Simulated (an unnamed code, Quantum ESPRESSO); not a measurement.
# 1T-ZnCl2, 1 layer in a field-effect set-up, part 7 of 8

Aim: where the induced charge goes and how the bands change when 1T-ZnCl2, 1 layer is doped by a gate.

Quantum ESPRESSO 7.5; plane-wave DFT, LDA, GBRV ultrasoft pseudopotentials; geometry by the unnamed code with PAW datasets.

So far. Step 21 (Projections on atomic orbitals): The atomic orbitals miss 0.2 % of the occupied states; for empty states the projections can miss much more. Step 21 (Projections on atomic orbitals): On so few k points the sharp peaks and dips of the DOS are largely sampling.

### 22. SCF with pw.x, with K_POINTS = [4, 4, 1]

How much does a setting matter? One run is repeated with a change.

The input, g1.w0.in:

```
&control
  prefix = 'g1.w0'
  outdir = './out'
  pseudo_dir = './pseudo'
  calculation = 'scf'
  tprnfor = .true.
  tefield = .true.
  dipfield = .true.
  gate = .true.
/
&system
  ibrav = 0
  nat = 3
  ntyp = 2
  ecutwfc = 40
  ecutrho = 200
  occupations = 'smearing'
  smearing = 'fd'
  degauss = 0.004
  edir = 3
  emaxpos = 0.223659
  eopreg = 0.01
  eamp = 0.0
  zgate = 0.235659
  block = .true.
  block_1 = 0.154397
  block_2 = 0.316921
  block_height = 2.0
  tot_charge = 0.0163
  nbnd = 23
/
&electrons
  conv_thr = 1e-07
  mixing_beta = 0.4
  electron_maxstep = 120
  mixing_mode = 'local-TF'
/
ATOMIC_SPECIES
  Cl  35.4500  cl_lda_v1.4.uspp.F.UPF
  Zn  65.3800  zn_lda_v1.uspp.F.UPF
CELL_PARAMETERS angstrom
  3.59403265302898 0.00000000000000 0.00000000000000
  -1.79701632651449 3.11252357955388 -0.00000000000000
  0.00000000000000 -0.00000000000000 24.61184287760000
ATOMIC_POSITIONS crystal
  Cl  0.666666666667 0.333333333333 0.444323806631
  Zn  0.000000000000 0.000000000000 0.500000176701
  Cl  0.333333333333 0.666666666667 0.555676016669
K_POINTS automatic
  4 4 1 0 0 0
```

Run with:

```
OMP_NUM_THREADS=1 mpirun -n 4 pw.x -nk 1 -in g1.w0.in > g1.w0.out
```

Log:

```text
[banner, memory and clock lines left out]
Program PWSCF v.7.5 starts
[citation notice left out]

[...]
Message from routine setup:
[...]
bravais-lattice index     =            0
     lattice parameter (alat)  =       6.7917  a.u.
     unit-cell volume          =    1857.9559 (a.u.)^3
     number of atoms/cell      =            3
     number of atomic types    =            2
     number of electrons       =        33.98
     number of Kohn-Sham states=           23
     kinetic-energy cutoff     =      40.0000  Ry
     charge density cutoff     =     200.0000  Ry
     scf convergence threshold =      1.0E-07
     mixing beta               =       0.4000
     number of iterations used =            8  local-TF  mixing
     Exchange-correlation= SLA  PZ   NOGX NOGC
                           (   1   1   0   0   0   0   0)

[...]
PseudoPot. # 1 for Cl read from file:
     ./pseudo/cl_lda_v1.4.uspp.F.UPF
     Pseudo is Ultrasoft + core correction, Zval =  7.0
     Generated by new atomic code, or converted to UPF format
     Using radial grid of  909 points,  6 beta functions with:
                l(1) =   0
                l(2) =   0
                l(3) =   1
                l(4) =   1
                l(5) =   2
                l(6) =   2
     Q(r) pseudized with  8 coefficients,  rinner =    1.300   1.300   1.300
                                                       1.300   1.300

     PseudoPot. # 2 for Zn read from file:
     ./pseudo/zn_lda_v1.uspp.F.UPF
     Pseudo is Ultrasoft, Zval = 20.0
     Generated by new atomic code, or converted to UPF format
     Using radial grid of  943 points,  6 beta functions with:
                l(1) =   0
                l(2) =   0
                l(3) =   1
                l(4) =   1
                l(5) =   2
                l(6) =   2
     Q(r) pseudized with  8 coefficients,  rinner =    1.100   1.100   1.100
                                                       1.100   1.100

     atomic species   valence    mass     pseudopotential
     Cl                7.00    35.45000     Cl( 1.00)
     Zn               20.00    65.38000     Zn( 1.00)

      6 Sym. Ops. (no inversion) found

                                    s                        frac. trans.

      isym =  1     identity

 cryst.   s( 1) = (     1          0          0      )
                  (     0          1          0      )
                  (     0          0          1      )

 cart.    s( 1) = (  1.0000000  0.0000000  0.0000000 )
                  (  0.0000000  1.0000000  0.0000000 )
                  (  0.0000000  0.0000000  1.0000000 )

      isym =  2     120 deg rotation - cryst. axis [0,0,1]

 cryst.   s( 2) = (     0          1          0      )
                  (    -1         -1          0      )
                  (     0          0          1      )

 cart.    s( 2) = ( -0.5000000 -0.8660254  0.0000000 )
                  (  0.8660254 -0.5000000  0.0000000 )
                  (  0.0000000  0.0000000  1.0000000 )

      isym =  3     120 deg rotation - cryst. axis [0,0,-1]

 cryst.   s( 3) = (    -1         -1          0      )
                  (     1          0          0      )
                  (     0          0          1      )

 cart.    s( 3) = ( -0.5000000  0.8660254  0.0000000 )
                  ( -0.8660254 -0.5000000  0.0000000 )
                  (  0.0000000  0.0000000  1.0000000 )

      isym =  4     inv. 180 deg rotation - cart. axis [1,0,0]

 cryst.   s( 4) = (    -1          0          0      )
                  (     1          1          0      )
                  (     0          0          1      )

 cart.    s( 4) = ( -1.0000000  0.0000000  0.0000000 )
                  (  0.0000000  1.0000000  0.0000000 )
                  (  0.0000000  0.0000000  1.0000000 )

      isym =  5     inv. 180 deg rotation - cryst. axis [0,1,0]

 cryst.   s( 5) = (     1          1          0      )
                  (     0         -1          0      )
                  (     0          0          1      )

 cart.    s( 5) = (  0.5000000  0.8660254  0.0000000 )
                  (  0.8660254 -0.5000000  0.0000000 )
                  (  0.0000000  0.0000000  1.0000000 )

      isym =  6     inv. 180 deg rotation - cryst. axis [1,1,0]

 cryst.   s( 6) = (     0         -1          0      )
                  (    -1          0          0      )
                  (     0          0          1      )

 cart.    s( 6) = (  0.5000000 -0.8660254  0.0000000 )
                  ( -0.8660254 -0.5000000  0.0000000 )
                  (  0.0000000  0.0000000  1.0000000 )

[...]
number of k points=     4  Fermi-Dirac smearing, width (Ry)=  0.0040
[...]
Dense  grid:    88745 G-vectors     FFT dimensions: (  32,  32, 216)

     Smooth grid:    63625 G-vectors     FFT dimensions: (  27,  27, 192)

     Adding charged plate to compensate the charge of the system - add_gatefield
     see PRB 89, 245406 (2014), works only for 2D systems perpendicular to z
                                i.e. 3rd lattice vector is (0,0,c)

        prefactor of the potential in [Ha a.u.]:     0.002564
               position of the gate within cell:     0.23566
         ion-gate + gate-gate contribution to the total energy:     1.567068
                         gate-gate contribution:     0.000324

        Adding potential to prevent charge spilling into region of the gate
[...]
total energy              =    -526.68127142 Ry
     estimated scf accuracy    <       0.00030808 Ry

     iteration #  6     ecut=    40.00 Ry     beta= 0.40
[...]
[...]
------------------
[...]
negative rho (up, down):  3.358E-02 0.000E+00

[...]
Dipole                0.1908 Ry au,          0.4850 Debye
[...]
total energy              =    -526.68124062 Ry
     estimated scf accuracy    <       0.00020181 Ry

[...]
iteration # 12     ecut=    40.00 Ry     beta= 0.40
[...]
[...]
------------------
[...]
negative rho (up, down):  2.983E-02 0.000E+00

[...]
Dipole                0.1389 Ry au,          0.3530 Debye
[...]
total energy              =    -526.68117739 Ry
     estimated scf accuracy    <       0.00000185 Ry

     iteration # 13     ecut=    40.00 Ry     beta= 0.40
[...]
[...]
------------------
[...]
negative rho (up, down):  2.981E-02 0.000E+00

[...]
Dipole                0.1373 Ry au,          0.3489 Debye
[...]
total energy              =    -526.68117733 Ry
     estimated scf accuracy    <       0.00000066 Ry

     iteration # 14     ecut=    40.00 Ry     beta= 0.40
[...]
[...]
------------------
[...]
negative rho (up, down):  2.979E-02 0.000E+00

[...]
Dipole                0.1371 Ry au,          0.3484 Debye
[...]
total energy              =    -526.68117731 Ry
     estimated scf accuracy    <       0.00000016 Ry

     iteration # 15     ecut=    40.00 Ry     beta= 0.40
[...]
[...]
------------------
[...]
negative rho (up, down):  2.976E-02 0.000E+00

[...]
Dipole                0.1364 Ry au,          0.3468 Debye
[...]
End of self-consistent calculation

          k = 0.0000 0.0000 0.0000 (  7869 PWs)   bands (ev):

  -128.3270 -82.9743 -82.9739 -82.9739 -19.5093 -18.6832 -10.6152 -10.6152
   -10.5538 -10.2069 -10.2069  -8.5804  -6.1972  -5.9025  -5.9025  -5.4950
    -5.4950  -1.2300   0.7658   2.1199   2.5351   3.3078   3.4803

     occupation numbers
     1.0000   1.0000   1.0000   1.0000   1.0000   1.0000   1.0000   1.0000
     1.0000   1.0000   1.0000   1.0000   1.0000   1.0000   1.0000   0.9799
     0.9799   0.0000   0.0000   0.0000   0.0000   0.0000   0.0000

          k = 0.0000 0.2887 0.0000 (  7934 PWs)   bands (ev):

  -128.3270 -82.9743 -82.9741 -82.9739 -19.1511 -18.5604 -10.5689 -10.5472
   -10.3687 -10.2962 -10.2020  -8.8371  -7.4913  -6.6088  -6.5346  -5.9383
    -5.5194  -0.4148   1.6864   2.9031   3.3053   3.4978   4.1134

     occupation numbers
     1.0000   1.0000   1.0000   1.0000   1.0000   1.0000   1.0000   1.0000
     1.0000   1.0000   1.0000   1.0000   1.0000   1.0000   1.0000   1.0000
     0.9871   0.0000   0.0000   0.0000   0.0000   0.0000   0.0000

[...]
the Fermi energy is    -5.2834 ev

!    total energy              =    -526.68117731 Ry
     estimated scf accuracy    <       0.00000006 Ry
     smearing contrib. (-TS)   =      -0.00035255 Ry
     internal energy E=F+TS    =    -526.68082476 Ry

     The total energy is F=E-TS. E is the sum of the following terms:
     one-electron contribution =   -2531.24565182 Ry
     hartree contribution      =    1263.08724399 Ry
     xc contribution           =     -60.30562190 Ry
     ewald contribution        =     800.21601134 Ry
     electric field correction =       0.00012591 Ry
     gate field correction     =       1.56706773 Ry

     convergence has been achieved in  15 iterations

     negative rho (up, down):  2.976E-02 0.000E+00

     Forces acting on atoms (cartesian axes, Ry/au):

     atom    1 type  1   force =     0.00000000    0.00000000    0.02185221
     atom    2 type  2   force =     0.00000000    0.00000000   -0.00251611
     atom    3 type  1   force =     0.00000000    0.00000000   -0.01933610
     The non-local contrib.  to forces
     atom    1 type  1   force =     0.00000000    0.00000000    0.19733717
     atom    2 type  2   force =     0.00000000    0.00000000    0.02065517
     atom    3 type  1   force =     0.00000000   -0.00000000   -0.18603103
     The ionic contribution  to forces
     atom    1 type  1   force =    -0.00000000    0.00000000  -44.19475121
     atom    2 type  2   force =     0.00000000   -0.00000000    0.00010637
     atom    3 type  1   force =     0.00000000   -0.00000000   44.19464483
     The local contribution  to forces
     atom    1 type  1   force =    -0.00000000    0.00000000   44.05561080
     atom    2 type  2   force =    -0.00000000   -0.00000000    0.06262677
     atom    3 type  1   force =     0.00000000   -0.00000000  -44.00484252
     The core correction contribution to forces
     atom    1 type  1   force =     0.00000000   -0.00000000   -0.00265410
     atom    2 type  2   force =     0.00000000    0.00000000    0.00000000
     atom    3 type  1   force =    -0.00000000    0.00000000    0.00239749
     The Hubbard contrib.    to forces
     atom    1 type  1   force =     0.00000000    0.00000000    0.00000000
     atom    2 type  2   force =     0.00000000    0.00000000    0.00000000
     atom    3 type  1   force =     0.00000000    0.00000000    0.00000000
     The SCF correction term to forces
     atom    1 type  1   force =     0.00000000   -0.00000000    0.00002500
     atom    2 type  2   force =    -0.00000001   -0.00000002   -0.00077595
     atom    3 type  1   force =     0.00000000    0.00000000    0.00021717

     Gate contribution to forces:
     atom    1 type  1   force =     0.00000000   -0.00000000   -0.02091347
     atom    2 type  2   force =     0.00000000   -0.00000000   -0.04833356
     atom    3 type  1   force =     0.00000000   -0.00000000   -0.01292006

     Total force =     0.029287     Total SCF correction =     0.000806

[...]
```

The changed values were drawn from a wide range, not chosen for quality; the comparison shows what they did here together.

The Fermi energy comes to -5.283 eV against -5.333 eV, on pw.x's own zeros, which move with the slab's dipole; no bands were compared.

[end of part 7 of 8]

[Logs are printed without paths, hosts, clocks, repeated set-up lines and the standing remarks that a program may print on its own settings, such as how far it seeks lower states.]

[Hosts, paths, dates, database ids (printed as entryN), source tags and the programs' standing remarks are cut or masked in the printed files.]

[Maps of the electrostatic potential energy from the unnamed code leave out the sawtooth potential of an applied field or a dipole correction, so their vacuum need not be flat; planar profiles and work functions include it.]
